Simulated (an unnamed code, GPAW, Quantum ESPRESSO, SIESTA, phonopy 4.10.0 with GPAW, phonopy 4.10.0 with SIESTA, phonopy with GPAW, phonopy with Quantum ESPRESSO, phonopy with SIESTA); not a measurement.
# NaSnBr3 (Pm-3m): zone-centre modes from displaced atoms, part 2 of 2

Wanted: relaxed cell and Γ modes of NaSnBr3 (Pm-3m), from more than one program.

Quantum ESPRESSO 7.5; DFT LDA, plane waves, GBRV ultrasoft pseudopotentials (first level; the others are named where they enter).

So far, highest optical zone-centre mode (no LO-TO term) (cm⁻¹): step 5 (from forces to phonons, Quantum ESPRESSO LDA (own cell)) 91.4.

The structure was built from a prototype and need not be the compound's stable phase.

## Step 7: From forces to phonons, GPAW LDA

Level of this step: DFT LDA, scalar-relativistic, plane waves, GPAW PAW setups (phonopy 4.10.0 with GPAW).

The input, phonons.py:

```python
import numpy as np
import phonopy

ph = phonopy.load('phonopy_disp.yaml', produce_fc=False, is_nac=False)
f = np.load('forces.npy')
ph.forces = f - f.mean(axis=1, keepdims=True)
ph.produce_force_constants()
ph.symmetrize_force_constants()
ph.run_qpoints([[0, 0, 0]])
print('THz', np.round(ph.qpoints.frequencies[0], 3))
ph.set_irreps([0, 0, 0], degeneracy_tolerance=0.05)
ph.show_irreps()
```

The run is started by

```
$ python phonons.py
```

What it wrote:

```text
THz [-2.627 -2.627 -2.627 -1.115 -1.115 -1.115 -0.    -0.     0.     1.055
  1.055  1.055  2.669  2.669  2.669]

-------------------------------
  Irreducible representations
-------------------------------
q-point: [0. 0. 0.]
Point group: m-3m
Point group at q-point: m-3m

Original rotation matrices:

     1         2         3         4         5         6
 --------  --------  --------  --------  --------  --------
  1  0  0  -1  0  0   0 -1  0   0  1  0  -1  0  0   1  0  0
  0  1  0   0 -1  0   1  0  0  -1  0  0   0 -1  0   0  1  0
  0  0  1   0  0 -1   0  0  1   0  0 -1   0  0  1   0  0 -1

     7         8         9        10        11        12
 --------  --------  --------  --------  --------  --------
  0  1  0   0 -1  0   1  0  0  -1  0  0   0 -1  0   0  1  0
 -1  0  0   1  0  0   0 -1  0   0  1  0  -1  0  0   1  0  0
  0  0  1   0  0 -1   0  0 -1   0  0  1   0  0 -1   0  0  1

    13        14        15        16        17        18
 --------  --------  --------  --------  --------  --------
 -1  0  0   1  0  0   0  1  0   0 -1  0   0  0  1   0  0 -1
  0  1  0   0 -1  0   1  0  0  -1  0  0   1  0  0  -1  0  0
  0  0 -1   0  0  1   0  0 -1   0  0  1   0  1  0   0 -1  0

    19        20        21        22        23        24
 --------  --------  --------  --------  --------  --------
  0  0  1   0  0 -1   0  0  1   0  0 -1   0  0  1   0  0 -1
  0 -1  0   0  1  0  -1  0  0   1  0  0   0  1  0   0 -1  0
  1  0  0  -1  0  0   0 -1  0   0  1  0  -1  0  0   1  0  0

    25        26        27        28        29        30
 --------  --------  --------  --------  --------  --------
  0  0 -1   0  0  1   0  0 -1   0  0  1   0  0 -1   0  0  1
  1  0  0  -1  0  0   0 -1  0   0  1  0  -1  0  0   1  0  0
  0 -1  0   0  1  0  -1  0  0   1  0  0   0  1  0   0 -1  0

    31        32        33        34        35        36
 --------  --------  --------  --------  --------  --------
  0  0 -1   0  0  1   0  1  0   0 -1  0   1  0  0  -1  0  0
[...]
37        38        39        40        41        42
 --------  --------  --------  --------  --------  --------
[...]
43        44        45        46        47        48
 --------  --------  --------  --------  --------  --------
[...]
Transformation matrix:

 1.000  0.000  0.000
 0.000  1.000  0.000
 0.000  0.000  1.000

Rotation matrices after transformation matrix:

     E         i        C4        S4       C4^2       sgh
 --------  --------  --------  --------  --------  --------
[...]
C4        S4       C4^2       sgh       C2        sgd
 --------  --------  --------  --------  --------  --------
[...]
C4^2       sgh       C2        sgd       C3        S6
 --------  --------  --------  --------  --------  --------
[...]
C2        sgd       C3        S6        C4        S4
 --------  --------  --------  --------  --------  --------
[...]
C3        S6        C2        sgd       C3        S6
 --------  --------  --------  --------  --------  --------
[...]
C4        S4        C3        S6        C4        S4
 --------  --------  --------  --------  --------  --------
[...]
0  1  0   0 -1  0   0  0  1   0  0 -1   0  0  1   0  0 -1
  1  0  0  -1  0  0   1  0  0  -1  0  0   0 -1  0   0  1  0

    C3        S6        C2        sgd       C3        S6
 --------  --------  --------  --------  --------  --------
  0 -1  0   0  1  0  -1  0  0   1  0  0   0 -1  0   0  1  0
  0  0  1   0  0 -1   0  0  1   0  0 -1   0  0 -1   0  0  1
 -1  0  0   1  0  0   0  1  0   0 -1  0   1  0  0  -1  0  0

    C2        sgd       C3        S6        C4        S4
 --------  --------  --------  --------  --------  --------
 -1  0  0   1  0  0   0  1  0   0 -1  0   1  0  0  -1  0  0
  0  0 -1   0  0  1   0  0 -1   0  0  1   0  0 -1   0  0  1
  0 -1  0   0  1  0  -1  0  0   1  0  0   0  1  0   0 -1  0

Character table:

  1 (  -2.627): T1u
    ( 3,   0.0) ( 3, 180.0) ( 1,   0.0) ( 1, 180.0) ( 1, 180.0) ( 1,   0.0)
    ( 1,   0.0) ( 1, 180.0) ( 1, 180.0) ( 1,   0.0) ( 1, 180.0) ( 1,   0.0)
    ( 1, 180.0) ( 1,   0.0) ( 1, 180.0) ( 1,   0.0) ( 0,   0.0) ( 0,   0.0)
    ( 1, 180.0) ( 1,   0.0) ( 0,   0.0) ( 0,   0.0) ( 1,   0.0) ( 1, 180.0)
    ( 0,   0.0) ( 0,   0.0) ( 1, 180.0) ( 1,   0.0) ( 0,   0.0) ( 0,   0.0)
    ( 1,   0.0) ( 1, 180.0) ( 0,   0.0) ( 0,   0.0) ( 1,   0.0) ( 1, 180.0)
    ( 0,   0.0) ( 0,   0.0) ( 1, 180.0) ( 1,   0.0) ( 0,   0.0) ( 0,   0.0)
    ( 1, 180.0) ( 1,   0.0) ( 0,   0.0) ( 0,   0.0) ( 1,   0.0) ( 1, 180.0)

  4 (  -1.115): T2u
    ( 3,   0.0) ( 3, 180.0) ( 1, 180.0) ( 1,   0.0) ( 1, 180.0) ( 1,   0.0)
    ( 1, 180.0) ( 1,   0.0) ( 1, 180.0) ( 1,   0.0) ( 1,   0.0) ( 1, 180.0)
    ( 1, 180.0) ( 1,   0.0) ( 1,   0.0) ( 1, 180.0) ( 0,   0.0) ( 0,   0.0)
    ( 1,   0.0) ( 1, 180.0) ( 0,   0.0) ( 0,   0.0) ( 1, 180.0) ( 1,   0.0)
    ( 0,   0.0) ( 0,   0.0) ( 1,   0.0) ( 1, 180.0) ( 0,   0.0) ( 0,   0.0)
    ( 1, 180.0) ( 1,   0.0) ( 0,   0.0) ( 0,   0.0) ( 1, 180.0) ( 1,   0.0)
    ( 0,   0.0) ( 0,   0.0) ( 1,   0.0) ( 1, 180.0) ( 0,   0.0) ( 0,   0.0)
    ( 1,   0.0) ( 1, 180.0) ( 0,   0.0) ( 0,   0.0) ( 1, 180.0) ( 1,   0.0)

  7 (  -0.000): T1u
[...]
10 (   1.055): T1u
[...]
13 (   2.669): T1u
    ( 3,   0.0) ( 3, 180.0) ( 1,   0.0) ( 1, 180.0) ( 1, 180.0) ( 1,   0.0)
    ( 1,   0.0) ( 1, 180.0) ( 1, 180.0) ( 1,   0.0) ( 1, 180.0) ( 1,   0.0)
    ( 1, 180.0) ( 1,   0.0) ( 1, 180.0) ( 1,   0.0) ( 0,   0.0) ( 0,   0.0)
    ( 1, 180.0) ( 1,   0.0) ( 0,   0.0) ( 0,   0.0) ( 1,   0.0) ( 1, 180.0)
    ( 0,   0.0) ( 0,   0.0) ( 1, 180.0) ( 1,   0.0) ( 0,   0.0) ( 0,   0.0)
    ( 1,   0.0) ( 1, 180.0) ( 0,   0.0) ( 0,   0.0) ( 1,   0.0) ( 1, 180.0)
    ( 0,   0.0) ( 0,   0.0) ( 1, 180.0) ( 1,   0.0) ( 0,   0.0) ( 0,   0.0)
    ( 1, 180.0) ( 1,   0.0) ( 0,   0.0) ( 0,   0.0) ( 1,   0.0) ( 1, 180.0)
```

Numbers from this step:

| Quantity | Value |
| --- | --- |
| highest optical zone-centre mode (no LO-TO term) | 89.04 cm⁻¹ |
| lowest optical zone-centre mode | -87.64 cm⁻¹ |

No LO-TO term; unit eigenvectors of the mass-weighted matrix. Modes at Γ, with each element's share of the kinetic energy (negative means imaginary):

| mode | frequency (cm⁻¹) | symmetry | Na % | Sn % | Br % |
| --- | --- | --- | --- | --- | --- |
| 1 | -87.6 | T1u | 83 | 0 | 16 |
| 2 | -87.6 | T1u | 83 | 0 | 16 |
| 3 | -87.6 | T1u | 83 | 0 | 16 |
| 4 | -37.2 | T2u | 0 | 0 | 100 |
| 5 | -37.2 | T2u | 0 | 0 | 100 |
| 6 | -37.2 | T2u | 0 | 0 | 100 |
| 7 | 0.0 | T1u | 6 | 31 | 63 |
| 8 | 0.0 | T1u | 6 | 31 | 63 |
| 9 | 0.0 | T1u | 6 | 31 | 63 |
| 10 | 35.2 | T1u | 11 | 26 | 63 |
| 11 | 35.2 | T1u | 11 | 26 | 63 |
| 12 | 35.2 | T1u | 11 | 26 | 63 |
| 13 | 89.0 | T1u | 0 | 43 | 57 |
| 14 | 89.0 | T1u | 0 | 43 | 57 |
| 15 | 89.0 | T1u | 0 | 43 | 57 |

The highest optical mode goes from 91.4 cm⁻¹ in the first level to 89.0 cm⁻¹ in the same cell.

## Step 8: The two compared: Quantum ESPRESSO LDA GBRV ultrasoft 45 (own cell) and GPAW LDA 650

Modes are matched by rank at each shared wavevector, so modes of unlike symmetry can be paired where their order differs.

Numbers from this step:

```yaml
root_mean_square_difference: 1.74 cm⁻¹
largest_difference: 2.46 cm⁻¹
```

Mode numbers are those of the first run; the acoustic modes at Γ are left out. Frequencies side by side, by row:

| q (reciprocal lattice) | mode | Quantum ESPRESSO LDA GBRV ultrasoft 45 (own cell) (cm⁻¹) | GPAW LDA 650 (cm⁻¹) |
| --- | --- | --- | --- |
| 0 0 0 | 1 | -87.12 | -87.64 |
| 0 0 0 | 2 | -87.12 | -87.64 |
| 0 0 0 | 3 | -87.12 | -87.64 |
| 0 0 0 | 4 | -37.53 | -37.2 |
| 0 0 0 | 5 | -37.53 | -37.2 |
| 0 0 0 | 6 | -37.53 | -37.2 |
| 0 0 0 | 10 | 32.73 | 35.19 |
| 0 0 0 | 11 | 32.73 | 35.19 |
| 0 0 0 | 12 | 32.73 | 35.19 |
| 0 0 0 | 13 | 91.43 | 89.04 |
| 0 0 0 | 14 | 91.43 | 89.04 |
| 0 0 0 | 15 | 91.43 | 89.04 |

The largest difference on the solved modes is 2.5 cm⁻¹, 2.7 % of the first level's highest frequency.

## Step 9: Displaced cells, SIESTA LDA TZP

Strictly confined atomic orbitals (TZP) keep the basis small; forces then carry an error of the basis and a ripple from the real-space grid.

This step: DFT LDA, numerical atomic orbitals (TZP), PseudoDojo norm-conserving pseudopotentials converted to PSML (SIESTA 5.4.2).

The input, forces.py:

```python
import os
import numpy as np
from ase.io import read, write
from ase.units import Rydberg
from ase.calculators.siesta import Siesta
from ase.calculators.siesta.parameters import Species
from glob import glob

def calculator(label):
    return Siesta(label='siesta', directory=label, command='mpirun -n 4 siesta < PREFIX.fdf > PREFIX.out', xc='PW92', basis_set='TZP',
                  energy_shift=0.02 * Rydberg, mesh_cutoff=800 * Rydberg, spin='non-polarized', pseudo_path=os.path.abspath('pseudo'), symlink_pseudos=True,
                  species=[Species(symbol=e, basis_set='TZP', pseudopotential=e + '.psml') for e in ['Na', 'Sn', 'Br']],
                  fdf_arguments={'kgrid.MonkhorstPack': ['4 0 0 0.0', '0 4 0 0.0', '0 0 4 0.0'], 'SCF.DM.Tolerance': 1e-6, 'MaxSCFIterations': 200, 'SCF.MustConverge': True,
                                 'ElectronicTemperature': '0.01 eV', 'SCF.Mixer.Weight': 0.2, 'SCF.Mixer.History': 8, 'Diag.ParallelOverK': True,
                                 'Grid.CellSampling': ['0.5 0.5 0.0', '0.5 0.0 0.5', '0.0 0.5 0.5']})

forces = []
for name in sorted(glob('POSCAR-*')):
    atoms = read(name, format='vasp')
    atoms.calc = calculator(name.replace('POSCAR', 'disp'))
    forces.append(atoms.get_forces())
    print(name, 'energy', round(atoms.get_potential_energy(), 6), 'eV  largest force', round(float(abs(forces[-1]).max()), 5), 'eV/A', flush=True)
np.save('forces.npy', np.array(forces))
```

The input, POSCAR:

```
Na Sn Br
 1.0000000000000000
     5.6461633999999963    0.0000000000000000    0.0000000000000000
     0.0000000000000000    5.6461633999999963    0.0000000000000000
     0.0000000000000000    0.0000000000000000    5.6461633999999963
 Na  Sn  Br 
   1   1   3
Direct
  0.0000000000000000  0.0000000000000000  0.0000000000000000
  0.5000000000000000  0.5000000000000000  0.5000000000000000
  0.5000000000000000  0.5000000000000000  0.0000000000000000
  0.5000000000000000  0.0000000000000000  0.5000000000000000
  0.0000000000000000  0.5000000000000000  0.5000000000000000
```

The input, displace.py:

```python
import phonopy
from phonopy.interface.calculator import read_crystal_structure, write_supercells_with_displacements

cell, info = read_crystal_structure('POSCAR', interface_mode='vasp')
ph = phonopy.Phonopy(cell, supercell_matrix=[1, 1, 1], primitive_matrix='P')
ph.generate_displacements(distance=0.01)
write_supercells_with_displacements('vasp', ph.supercell, ph.supercells_with_displacements)
ph.save('phonopy_disp.yaml')
print(len(ph.supercells_with_displacements), 'displaced supercells of', len(ph.supercell), 'atoms')
```

The run is started by

```
$ python displace.py
$ python forces.py
```

What it wrote:

```text
POSCAR-001 energy -4665.71105 eV  largest force 0.00697 eV/A
POSCAR-002 energy -4665.710936 eV  largest force 0.01535 eV/A
POSCAR-003 energy -4665.710976 eV  largest force 0.01429 eV/A
```

Worked out from the results:

| Quantity | Value |
| --- | --- |
| net force left over, by displaced cell | 7.00e-5, 2.60e-4, 2.20e-4 eV/Å |

The largest force components lie between 0.0070 and 0.015 eV/Å.

## Step 10: From forces to phonons, SIESTA LDA TZP

phonons.py is that of step 7.

The run is started by

```
$ python phonons.py
```

What it wrote:

```text
THz [-2.998 -2.998 -2.998 -1.385 -1.385 -1.385 -0.    -0.     0.     1.089
  1.089  1.089  2.983  2.983  2.983]

-------------------------------
  Irreducible representations
-------------------------------
q-point: [0. 0. 0.]
Point group: m-3m
Point group at q-point: m-3m

Original rotation matrices:

     1         2         3         4         5         6
 --------  --------  --------  --------  --------  --------
  1  0  0  -1  0  0   0 -1  0   0  1  0  -1  0  0   1  0  0
  0  1  0   0 -1  0   1  0  0  -1  0  0   0 -1  0   0  1  0
  0  0  1   0  0 -1   0  0  1   0  0 -1   0  0  1   0  0 -1

     7         8         9        10        11        12
 --------  --------  --------  --------  --------  --------
[...]
13        14        15        16        17        18
 --------  --------  --------  --------  --------  --------
[...]
37        38        39        40        41        42
[...]
43        44        45        46        47        48
[...]
Transformation matrix:

 1.000  0.000  0.000
 0.000  1.000  0.000
[...]
C2        sgd       C3        S6        C4        S4
[...]
C3        S6        C2        sgd       C3        S6
[...]
C4        S4        C3        S6        C4        S4
[...]
C3        S6        C2        sgd       C3        S6
 --------  --------  --------  --------  --------  --------
[...]
C2        sgd       C3        S6        C4        S4
 --------  --------  --------  --------  --------  --------
[...]
0  0 -1   0  0  1   0  0 -1   0  0  1   0  0 -1   0  0  1
  0 -1  0   0  1  0  -1  0  0   1  0  0   0  1  0   0 -1  0

Character table:

  1 (  -2.998): T1u
    ( 3,   0.0) ( 3, 180.0) ( 1,   0.0) ( 1, 180.0) ( 1, 180.0) ( 1,   0.0)
    ( 1,   0.0) ( 1, 180.0) ( 1, 180.0) ( 1,   0.0) ( 1, 180.0) ( 1,   0.0)
    ( 1, 180.0) ( 1,   0.0) ( 1, 180.0) ( 1,   0.0) ( 0,   0.0) ( 0,   0.0)
[...]
4 (  -1.385): T2u
[...]
7 (  -0.000): T1u
[...]
10 (   1.089): T1u
[...]
13 (   2.983): T1u
[...]
( 0,   0.0) ( 0,   0.0) ( 1, 180.0) ( 1,   0.0) ( 0,   0.0) ( 0,   0.0)
    ( 1, 180.0) ( 1,   0.0) ( 0,   0.0) ( 0,   0.0) ( 1,   0.0) ( 1, 180.0)
```

Numbers from this step:

| Item | Value |
| --- | --- |
| highest optical zone-centre mode (no LO-TO term) | 99.52 cm⁻¹ |
| lowest optical zone-centre mode | -100 cm⁻¹ |

No LO-TO term; unit eigenvectors of the mass-weighted matrix. The modes at Γ (shares of kinetic energy by element, %) (negative means imaginary):

| mode | frequency (cm⁻¹) | symmetry | Na % | Sn % | Br % |
| --- | --- | --- | --- | --- | --- |
| 1 | -100.0 | T1u | 84 | 0 | 16 |
| 2 | -100.0 | T1u | 84 | 0 | 16 |
| 3 | -100.0 | T1u | 84 | 0 | 16 |
| 4 | -46.2 | T2u | 0 | 0 | 100 |
| 5 | -46.2 | T2u | 0 | 0 | 100 |
| 6 | -46.2 | T2u | 0 | 0 | 100 |
| 7 | 0.0 | T1u | 6 | 31 | 63 |
| 8 | 0.0 | T1u | 6 | 31 | 63 |
| 9 | 0.0 | T1u | 6 | 31 | 63 |
| 10 | 36.3 | T1u | 10 | 38 | 52 |
| 11 | 36.3 | T1u | 10 | 38 | 52 |
| 12 | 36.3 | T1u | 10 | 38 | 52 |
| 13 | 99.5 | T1u | 0 | 30 | 70 |
| 14 | 99.5 | T1u | 0 | 30 | 70 |
| 15 | 99.5 | T1u | 0 | 30 | 70 |

The highest optical mode goes from 91 cm⁻¹ in the first level to 100 cm⁻¹ in the same cell.

## Step 11: Side by side: Quantum ESPRESSO LDA GBRV ultrasoft 45 (own cell) and SIESTA LDA TZP

Worked out from the results:

```yaml
root_mean_square_difference: 8.93 cm⁻¹
largest_difference: 12.88 cm⁻¹
```

Optical modes, paired by symmetry label. Frequencies side by side, by row:

| q (reciprocal lattice) | mode | Quantum ESPRESSO LDA GBRV ultrasoft 45 (own cell) (cm⁻¹) | SIESTA LDA TZP (cm⁻¹) |
| --- | --- | --- | --- |
| 0 0 0 | 1 | -87.12 | -100 |
| 0 0 0 | 2 | -87.12 | -100 |
| 0 0 0 | 3 | -87.12 | -100 |
| 0 0 0 | 4 | -37.53 | -46.18 |
| 0 0 0 | 5 | -37.53 | -46.18 |
| 0 0 0 | 6 | -37.53 | -46.18 |
| 0 0 0 | 10 | 32.73 | 36.32 |
| 0 0 0 | 11 | 32.73 | 36.32 |
| 0 0 0 | 12 | 32.73 | 36.32 |
| 0 0 0 | 13 | 91.43 | 99.52 |
| 0 0 0 | 14 | 91.43 | 99.52 |
| 0 0 0 | 15 | 91.43 | 99.52 |

The largest difference on the solved modes is 12.9 cm⁻¹, 14 % of the first level's highest frequency, on a mode that goes from 87i to 100i cm⁻¹.

## Step 12: All levels side by side

Results are set side by side.

Optical modes at the zone centre, no LO-TO term. Levels:

| level | volume (Å³/atom) | highest (cm⁻¹) | median (cm⁻¹) | lowest optical (cm⁻¹) | imaginary modes |
| --- | --- | --- | --- | --- | --- |
| Quantum ESPRESSO LDA GBRV ultrasoft 45 (own cell) | 36 | 91.4 | -2.4 | -87.1 | 6 |
| GPAW LDA 650 | 36 | 89 | -1 | -87.6 | 6 |
| SIESTA LDA TZP | 36 | 99.5 | -4.9 | -100 | 6 |

The highest mode spans 89.0 to 99.5 cm⁻¹ over the rows.

## Step 13: What came out

| Property | Result |
| --- | --- |
| space group after relaxation | Pm-3m |
| highest and lowest optical mode, Quantum ESPRESSO LDA GBRV ultrasoft 45 (own cell) | 91 and -87 cm⁻¹ |
| highest and lowest optical mode, GPAW LDA 650 | 89 and -88 cm⁻¹ |
| highest and lowest optical mode, SIESTA LDA TZP | 100 and -100 cm⁻¹ |
| highest optical zone-centre mode (no LO-TO term) (first level) | 91.4 cm⁻¹ |

In words: With Quantum ESPRESSO LDA the optical modes of NaSnBr3 at the zone centre run from 87i to 91 cm⁻¹, so the structure is a saddle point at this level. Without the LO-TO term the highest polar mode is the transverse one. In the first level's cell, GPAW LDA 650 misses Quantum ESPRESSO LDA GBRV ultrasoft 45 by 1.9 %, and SIESTA LDA TZP, the farthest, misses it by 9.8 % of its highest frequency (root mean square). GPAW LDA 650 and SIESTA LDA TZP stand 10 % apart by the same measure. Imaginary modes count as negative numbers here; near zero a small change of the force constants moves a frequency far, so these shares overstate differences in soft modes and another measure could rank the levels otherwise. Where modes are paired by rank, a crossing of modes can hide larger changes than these shares show. Every level has imaginary modes at the zone centre, so this structure is a saddle point. No LO-TO term was added to the displaced-cell results, so polar modes near Γ lack their splitting. These are harmonic frequencies at zero temperature: anharmonic shifts and linewidths and thermal expansion are left out. The unnamed code's run uses PAW files made for PBE under another functional. The structure is a hypothetical one, built on a prototype.

[Host names and launcher messages were left out of these logs when they were recorded.]

[Logs are printed without paths, hosts, clocks, repeated set-up lines and the standing remarks that a program may print on its own settings, such as how far it seeks lower states.]

[Hosts, paths, dates, database ids (printed as entryN), source tags and the programs' standing remarks are cut or masked in the printed files.]
